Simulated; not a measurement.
Computed results, one entry a study.

```
Stretching the linear Ca chain
1.0
    12.00000    0.00000    0.00000
     0.00000   12.00000    0.00000
     0.00000    0.00000    3.94672
Ca
1
Direct
  0.50000 0.50000 0.00000
# method: DFT PBE, plane waves, PAW; relaxation of a chain's period (and 1 further level or step)
# program: unnamed code
# settings of one run: cutoff 420 eV, 1×1×25 k-mesh, Fermi-Dirac occupations, smearing width 0.05 eV, collinear spin, starting moments 0.5 μB
# cost: 11 runs, 44 min in all on 4 threads of Arm Neoverse V1, shared host (the runs of this entry)
# notes: Values taken over the cell’s volume include its vacuum. The program’s warnings: seeded moment not kept. No search over magnetic orders was made; another may lie lower. For the perfect chain only parallel moments were started; its antiparallel and spiral orders were not tested. The lead’s cell of one atom keeps the chain straight and evenly spaced; a zigzag or dimerised form may lie lower.
# relaxed cell length: 3.947 Å
# conductance at period × 0.88: 1.54 G₀
# conductance at period × 1.0: 0.646 G₀
# conductance at period × 1.13: 8.7e-4 G₀
# conductance at period × 1.3: 1.1e-7 G₀
# absolute moment at period × 0.88: 0.301 μB
# absolute moment at period × 1.0: 0 μB
# absolute moment at period × 1.3: 0 μB
```

[Logs are printed without paths, hosts, clocks, repeated set-up lines and the standing remarks that a program may print on its own settings, such as how far it seeks lower states.]

[Hosts, paths, dates, database ids (printed as entryN), source tags and the programs' standing remarks are cut or masked in the printed files.]
